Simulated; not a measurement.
**Simulated STM of Cr monolayer on Mo(100), started ferromagnetic**

Aim: Tersoff-Hamann images and vacuum spectra of Cr monolayer on Mo(100), started ferromagnetic.

Program: an electronic-structure code. Level of theory: plane-wave DFT, PBE, built-in PAW, in the first sound run; inputs show where later runs differ. Results are calculated unless marked as measured.

Report form: the programs' logs are mostly left out.

## 1. The starting structure

The cell holds 12 atoms: 10 Mo and 2 Cr. Its edges and angles: a = 4.455 Å, b = 4.455 Å, c = 24.783 Å, α = 90.0°, β = 90.0°, γ = 90.0°. Vacuum lies along c.

## 2. Relaxing the slab

The structure is relaxed first, because levels and dipoles at a surface follow the positions of the outer atoms.

File input.yaml:

```yaml
crystal:
  lattice:
    - [4.4547727215, 0.0, 0.0]
    - [0.0, 4.4547727215, 0.0]
    - [0.0, 0.0, 24.7829545455]
  atoms:
    - { symbol: Mo, position: [0.0, 0.5, 0.3429776698] }
    - { symbol: Mo, position: [0.5, 0.0, 0.3429776698] }
    - { symbol: Mo, position: [0.0, 0.0, 0.4065294145] }
    - { symbol: Mo, position: [0.5, 0.5, 0.4065294145] }
    - { symbol: Mo, position: [0.0, 0.5, 0.4700811592] }
    - { symbol: Mo, position: [0.5, 0.0, 0.4700811592] }
    - { symbol: Mo, position: [0.0, 0.0, 0.5336329038] }
    - { symbol: Mo, position: [0.5, 0.5, 0.5336329038] }
    - { symbol: Mo, position: [0.0, 0.5, 0.5971846485] }
    - { symbol: Mo, position: [0.5, 0.0, 0.5971846485] }
    - { symbol: Cr, position: [0.0, 0.0, 0.6570223302], spin: 3.0 }
    - { symbol: Cr, position: [0.5, 0.5, 0.6570223302], spin: 3.0 }
magnetization:
  spin_polarized: true
kpoints:
  mp_grid: { grid: [6, 6, 1] }
hamiltonian:
  xc: pbe
scf:
  occupations: { method: fermi_dirac, width: 0.1 }
  convergence: { dr2_threshold: 1.0e-08 }
efield:
  axis: 3
  dipole_correction: true
  ramp_position: 0.97
  ramp_width: 0.06
relax:
  f_tol: 0.015
  max_steps: 90
  constraints: [{ sites: [0, 1, 2, 3] }]
output:
  write_potential: true
  write_density: true
  volumetric_format: npy
```

Command:

```
$ dft run input.yaml --threads 4 --pin off --max-ram 12288MiB --backend cpu --events-out ev --progress --plain --runs-dir out
```

It took 2 min on 4 threads of Intel Xeon 6975P-C (Granite Rapids), shared host; peak memory 1.7 GiB.

Relaxation path:

| step | energy less that of the first step (eV) | largest force component (eV/Å) |
| --- | --- | --- |
| 1 | 0.0000 | 0.6242 |
| 2 | -0.0772 | 0.4764 |
| 3 | -0.0950 | 0.1411 |
| 4 | -0.0964 | 0.0557 |
| 5 | -0.0967 | 0.0012 |

The run keeps the 16 symmetry operations that it works with, so distortions that break them were not tested.

The atoms that moved most (Å):

| atom | dx | dy | dz | length |
| --- | --- | --- | --- | --- |
| Cr11 | 0.000 | 0.000 | -0.122 | 0.122 |
| Cr12 | 0.000 | 0.000 | -0.122 | 0.122 |
| Mo9 | 0.000 | 0.000 | 0.027 | 0.027 |
| Mo10 | 0.000 | 0.000 | 0.027 | 0.027 |

Numbers from this step:

| Property | Result |
| --- | --- |
| energy at zero smearing | -56307.5289 eV |
| total moment | 4.072 μB |
| work function, upper face | 3.929 eV |
| dipole along the normal | 2.11e-4 e·Å |

Site moment by atom:

| atom | site moment (μB) |
| --- | --- |
| Mo1 | -0.14 |
| Mo2 | -0.14 |
| Mo3 | 0.05 |
| Mo4 | 0.05 |
| Mo5 | -0.07 |
| Mo6 | -0.07 |
| Mo7 | 0.12 |
| Mo8 | 0.12 |
| Mo9 | -0.50 |
| Mo10 | -0.50 |
| Cr11 | 2.44 |
| Cr12 | 2.44 |

The relaxation took 5 steps and lowered the energy by 0.097 eV; the largest force on the free atoms ends at 0.0012 eV/Å.

The work function of the upper face is 3.93 eV.

## 3. Images and spectra

This step: plane-wave DFT, PBE, built-in PAW; Tersoff-Hamann images.

In the Tersoff-Hamann model the current follows the density of the states between the Fermi level and the bias, at the tip's place. That density is a faint tail, so the mesh is dense, empty bands are added and converged tightly, and narrow windows give the spectrum.

File input.yaml:

```yaml
crystal:
  lattice:
    - [4.4547727215, 0.0, 0.0]
    - [0.0, 4.4547727215, 0.0]
    - [0.0, 0.0, 24.7829545455]
  atoms:
    - { symbol: Mo, position: [0.0, 0.5, 0.3429776698] }
    - { symbol: Mo, position: [0.5, 0.0, 0.3429776698] }
    - { symbol: Mo, position: [0.0, 0.0, 0.4065294145] }
    - { symbol: Mo, position: [0.5, 0.5, 0.4065294145] }
    - { symbol: Mo, position: [0.0, 0.5, 0.46991321] }
    - { symbol: Mo, position: [0.5, 0.0, 0.46991321] }
    - { symbol: Mo, position: [0.0, 0.0, 0.5334355343] }
    - { symbol: Mo, position: [0.5, 0.5, 0.5334355343] }
    - { symbol: Mo, position: [0.0, 0.5, 0.5982912109] }
    - { symbol: Mo, position: [0.5, 0.0, 0.5982912109] }
    - { symbol: Cr, position: [0.0, 0.0, 0.652089763], spin: 3.0 }
    - { symbol: Cr, position: [0.5, 0.5, 0.652089763], spin: 3.0 }
magnetization:
  spin_polarized: true
kpoints:
  mp_grid: { grid: [14, 14, 1] }
hamiltonian:
  xc: pbe
scf:
  occupations: { method: fermi_dirac, width: 0.05 }
  convergence: { dr2_threshold: 1.0e-09 }
  n_extra_bands: 25
efield:
  axis: 3
  dipole_correction: true
  ramp_position: 0.97
  ramp_width: 0.06
output:
  band_densities:
    - { e_range: [-0.05, 0] }
    - { e_range: [-0.4, 0] }
    - { e_range: [-1.2, 0] }
    - { e_range: [0, 0.05] }
    - { e_range: [0, 0.4] }
    - { e_range: [0, 1.2] }
    - { e_range: [-2.0, -1.8] }
    - { e_range: [-1.8, -1.6] }
    - { e_range: [-1.6, -1.4] }
    - { e_range: [-1.4, -1.2] }
    - { e_range: [-1.2, -1.0] }
    - { e_range: [-1.0, -0.8] }
    - { e_range: [-0.8, -0.6] }
    - { e_range: [-0.6, -0.4] }
    - { e_range: [-0.4, -0.2] }
    - { e_range: [-0.2, 0.0] }
    - { e_range: [0.0, 0.2] }
    - { e_range: [0.2, 0.4] }
    - { e_range: [0.4, 0.6] }
    - { e_range: [0.6, 0.8] }
    - { e_range: [0.8, 1.0] }
    - { e_range: [1.0, 1.2] }
    - { e_range: [1.2, 1.4] }
    - { e_range: [1.4, 1.6] }
    - { e_range: [1.6, 1.8] }
    - { e_range: [1.8, 2.0] }
  band_residual_tolerance: 0.0001
  dos: { projected: true, e_range: [-5, 4] }
  write_potential: true
  write_density: true
  volumetric_format: npy
```

Elapsed: 3.6 min, on 4 threads; peak memory 4 GiB; 13 min of CPU time.

This step gave:

- energy at zero smearing: -56307.5226 eV
- total moment: 3.799 μB
- work function, upper face: 3.928 eV
- dipole along the normal: -0.001184 e·Å
- decay constant at -0.05 V: 1.108 Å⁻¹
- decay constant at -0.4 V: 1.026 Å⁻¹
- decay constant at -1.2 V: 1.059 Å⁻¹
- decay constant at +0.05 V: 1.088 Å⁻¹
- decay constant at +0.4 V: 1.114 Å⁻¹
- decay constant at +1.2 V: 0.9489 Å⁻¹

Tip height over the top atom over a1 and a2. Constant current at the density 1.126e-03 e/Å^3, sample bias +1.2 V.

Ten even steps from '_' (2.89 Å) to '@' (3.09 Å), each cell a mean:
```
@@@@@@@@%%##**++==--::::..__________..::::--==++**##%%@@@@@@
@@@@@@%%%%##**++==----::....______....::----==++**##%%%%@@@@
%%%%%%%%##****++====--::::::......::::::--====++****##%%%%%%
########****++++======------------------======++++****######
********++++++++++==========================++++++++++******
============++++++++++++++++++++++++++++++++++++++==========
----------======++++******##########******++++======--------
::::::::----====++****####%%%%%%%%%%####****++====----::::::
........::--====++**##%%%%%%@@@@@@%%%%%%##**++====--::......
______..::::--==++**##%%@@@@@@@@@@@@@@%%##**++==--::::..____
______....::--==++**##%%@@@@@@@@@@@@@@%%##**++==--::....____
______..::::--==++**##%%@@@@@@@@@@@@@@%%##**++==--::::..____
____....::----==++**##%%%%@@@@@@@@@@%%%%##**++==----::....__
....::::::--====++****##%%%%%%%%%%%%%%##****++====--::::::..
----------======++++****##############****++++======--------
==============++++++++++**************++++++++++============
++++++++++++++++++++======================++++++++++++++++++
######******++++======------------------======++++******####
%%%%%%####****++====----::::::::::::::----====++****####%%%%
@@@@%%%%%%##**++====--::..............::--====++**##%%%%%%@@
@@@@@@@@%%##**++==--::::..__________..::::--==++**##%%@@@@@@
@@@@@@@@%%##**++==--::....__________....::--==++**##%%@@@@@@
```
Columns: a1 from 0 to 0.967; rows upwards: a2 from 0 to 0.967.

Tip height over the top atom over a1 and a2. Constant current at the density 5.396e-05 e/Å^3, sample bias +1.2 V, tip polarisation 0.4 along the up spin.

Ten even steps from '_' (4.462 Å) to '@' (4.533 Å), each cell a mean:
```
@@@@@@@@%%##**++==--::....__________....::--==++**##%%@@@@@@
@@@@@@%%%%##**++==----::....______....::----==++**##%%%%@@@@
%%%%%%%%####**++====--::::..........::::--====++**####%%%%%%
########****++++++====------------------====++++++****######
********++++++++++==========================++++++++++******
==========++++++++++++++++++++++++++++++++++++++++++========
----------====++++++******##########******++++++====--------
::::::::----====++****####%%%%%%%%%%####****++====----::::::
__......::--====++**##%%%%@@@@@@@@@@%%%%##**++====--::......
______....::--==++**##%%@@@@@@@@@@@@@@%%##**++==--::....____
________..::--==++**##%%@@@@@@@@@@@@@@%%##**++==--::..______
______....::--==++**##%%@@@@@@@@@@@@@@%%##**++==--::....____
____....::----==++**##%%%%@@@@@@@@@@%%%%##**++==----::....__
......::::--====++**####%%%%%%%%%%%%%%####**++====--::::....
----------====++++++****##############****++++++====--------
==============++++++++++**************++++++++++============
++++++++++++++++++++++==================++++++++++++++++++++
######******++++++====------------------====++++++******####
%%%%%%####****++====----::::::::::::::----====++****####%%%%
@@@@@@%%%%##**++====--::......__......::--====++**##%%%%@@@@
@@@@@@@@%%##**++==--::....__________....::--==++**##%%@@@@@@
@@@@@@@@%%##**++==--::..______________..::--==++**##%%@@@@@@
```
Columns: a1 from 0 to 0.967; rows upwards: a2 from 0 to 0.967.

Tip height over the top atom over a1 and a2. Constant current at the density 4.715e-05 e/Å^3, sample bias -0.05 V.

Ten even steps from '_' (2.91 Å) to '@' (3.09 Å), each cell a mean:
```
@@@@@@%%%%##**++==--::..______________..::--==++**##%%%%@@@@
@@@@%%%%##****++==--::....__________....::--==++****##%%%%@@
%%%%%%####**++====--::::..............::::--====++**####%%%%
####******++++====------::::::::::::::------====++++******##
++++++++++========--------------------------========++++++++
========================++++++++++++++======================
::::::--------======++++**************++++======--------::::
......::::::--====++****######%%######****++====--::::::....
____......::--==++++**##%%%%@@@@@@%%%%##**++++==--::......__
______....::--==++**##%%%%@@@@@@@@@@%%%%##**++==--::....____
________..::--==++**##%%@@@@@@@@@@@@@@%%##**++==--::..______
________..::--==++**##%%%%@@@@@@@@@@%%%%##**++==--::..______
______....::--==++****##%%%%@@@@@@%%%%##****++==--::....____
........::::--====++**####%%%%%%%%%%####**++====--::::......
::::::::------====++++******######******++++====------::::::
--------------========++++++++++++++++++========------------
++++++++==============================================++++++
********++++======--------::::::::::--------======++++******
%%######****++====--::::::..........::::::--====++****######
@@@@%%%%##**++++==--::......______......::--==++++**##%%%%@@
@@@@@@%%%%##**++==--::....__________....::--==++**##%%%%@@@@
@@@@@@@@%%##**++==--::..______________..::--==++**##%%@@@@@@
```
Columns: a1 from 0 to 0.967; rows upwards: a2 from 0 to 0.967.

Tip height over the top atom over a1 and a2. Constant current at the density 6.224e-05 e/Å^3, sample bias -0.05 V, tip polarisation 0.4 along the up spin.

Ten even steps from '_' (2.88 Å) to '@' (3.11 Å), each cell a mean:
```
@@@@@@%%%%##**++==--::....__________....::--==++**##%%%%@@@@
@@@@%%%%####**++==--::::....______....::::--==++**####%%%%@@
%%%%%%####**++++==----::::..........::::----==++++**####%%%%
######****++++====----------::::::----------====++++****####
****++++++++======================================++++++++**
======================++++++++++++++++++====================
------------======++++******######******++++======----------
..::::::::----==++++**######%%%%%%######**++++==----::::::::
____....::::--==++**####%%%%@@@@@@%%%%####**++==--::::....__
______....::--==++**##%%%%@@@@@@@@@@%%%%##**++==--::....____
________..::--==++**##%%@@@@@@@@@@@@@@%%##**++==--::..______
______....::--==++**##%%%%@@@@@@@@@@%%%%##**++==--::....____
____....::::--==++**####%%%%@@@@@@%%%%####**++==--::::....__
......::::----==++++**####%%%%%%%%%%####**++++==----::::....
::::----------====++++****##########****++++====----------::
====================++++++++******++++++++==================
++++++++++==========================================++++++++
####******++++======----------------------======++++******##
%%%%######**++++==----::::::::..::::::::----==++++**######%%
@@@@%%%%####**++==--::::....______....::::--==++**####%%%%@@
@@@@@@%%%%##**++==--::....__________....::--==++**##%%%%@@@@
@@@@@@@@%%##**++==--::..______________..::--==++**##%%@@@@@@
```
Columns: a1 from 0 to 0.967; rows upwards: a2 from 0 to 0.967.

Density over a1 and a2. Constant height 4.5 Å over the top atom, sample bias +1.2 V, tip polarisation 0.4 along the up spin.

Ten even steps from '0' (5.02 × 1e-5 e/Å³) to '9' (5.77 × 1e-5 e/Å³), each cell a mean:
```
999887654321100000112345678899
999877654322110001122345677899
888776654332211111223345667788
777666554433322222333445566677
555555554444444444444445555555
444444444555555555555544444444
333333445556666766665554433333
112223345567778887776554332221
001122345677889998877654322110
000112345678899999887654321100
000012345678999999987654321000
000112345678899999887654321100
001122345677899999877654322110
111223345667788888776654332211
222333445566677777666554433322
444444445555555555555554444444
555555544444444444444444555555
766665554433333333333445556666
887776554332221112223345567778
998877654322110001122345677889
999887654321100000112345678899
999987654321000000012345678999
```
Columns: a1 from 0 to 0.967; rows upwards: a2 from 0 to 0.967.

Local density of states 4 A over the top atom against energy, zero at the Fermi level; values in e/(Å³ eV):

| energy (eV) | mean over the cell | over the first top atom | over the second top atom | over Cr (atom 11) | over Mo (atom 9) |
| --- | --- | --- | --- | --- | --- |
| -1.90 | 4.1e-6 | 3.9e-6 | 3.9e-6 | 3.9e-6 | 4.4e-6 |
| -1.70 | 1.2e-5 | 1.2e-5 | 1.2e-5 | 1.2e-5 | 1.3e-5 |
| -1.50 | 2.2e-5 | 2.2e-5 | 2.2e-5 | 2.2e-5 | 2.2e-5 |
| -1.30 | 1.4e-5 | 1.3e-5 | 1.3e-5 | 1.3e-5 | 1.6e-5 |
| -1.10 | 3.6e-5 | 3.5e-5 | 3.5e-5 | 3.5e-5 | 3.6e-5 |
| -0.90 | 1.8e-5 | 1.7e-5 | 1.7e-5 | 1.7e-5 | 1.9e-5 |
| -0.70 | 6.9e-5 | 6.8e-5 | 6.8e-5 | 6.8e-5 | 6.9e-5 |
| -0.50 | 6.4e-5 | 6.3e-5 | 6.3e-5 | 6.3e-5 | 6.4e-5 |
| -0.30 | 9.7e-5 | 1.0e-4 | 1.0e-4 | 1.0e-4 | 9.4e-5 |
| -0.10 | 1.5e-4 | 1.6e-4 | 1.6e-4 | 1.6e-4 | 1.3e-4 |
| -0.03 | 1.1e-4 | 1.2e-4 | 1.2e-4 | 1.2e-4 | 9.9e-5 |
| 0.03 | 1.2e-4 | 1.3e-4 | 1.3e-4 | 1.3e-4 | 1.1e-4 |
| 0.10 | 1.0e-4 | 1.2e-4 | 1.2e-4 | 1.2e-4 | 9.1e-5 |
| 0.30 | 9.3e-5 | 1.1e-4 | 1.1e-4 | 1.1e-4 | 8.3e-5 |
| 0.50 | 3.6e-5 | 4.0e-5 | 4.0e-5 | 4.0e-5 | 3.2e-5 |
| 0.70 | 1.3e-4 | 1.3e-4 | 1.3e-4 | 1.3e-4 | 1.2e-4 |
| 0.90 | 2.6e-4 | 2.7e-4 | 2.7e-4 | 2.7e-4 | 2.5e-4 |
| 1.10 | 2.4e-4 | 2.5e-4 | 2.5e-4 | 2.5e-4 | 2.3e-4 |
| 1.30 | 7.9e-5 | 8.5e-5 | 8.5e-5 | 8.5e-5 | 6.9e-5 |
| 1.50 | 3.2e-4 | 3.3e-4 | 3.3e-4 | 3.3e-4 | 3.0e-4 |
| 1.70 | 3.7e-4 | 3.9e-4 | 3.9e-4 | 3.9e-4 | 3.5e-4 |
| 1.90 | 3.4e-4 | 3.7e-4 | 3.7e-4 | 3.7e-4 | 3.1e-4 |

(Continued in part 2 of 3.)

[Logs are printed without paths, hosts, clocks, repeated set-up lines and the standing remarks that a program may print on its own settings, such as how far it seeks lower states.]

[Hosts, paths, dates, database ids (printed as entryN), source tags and the programs' standing remarks are cut or masked in the printed files.]
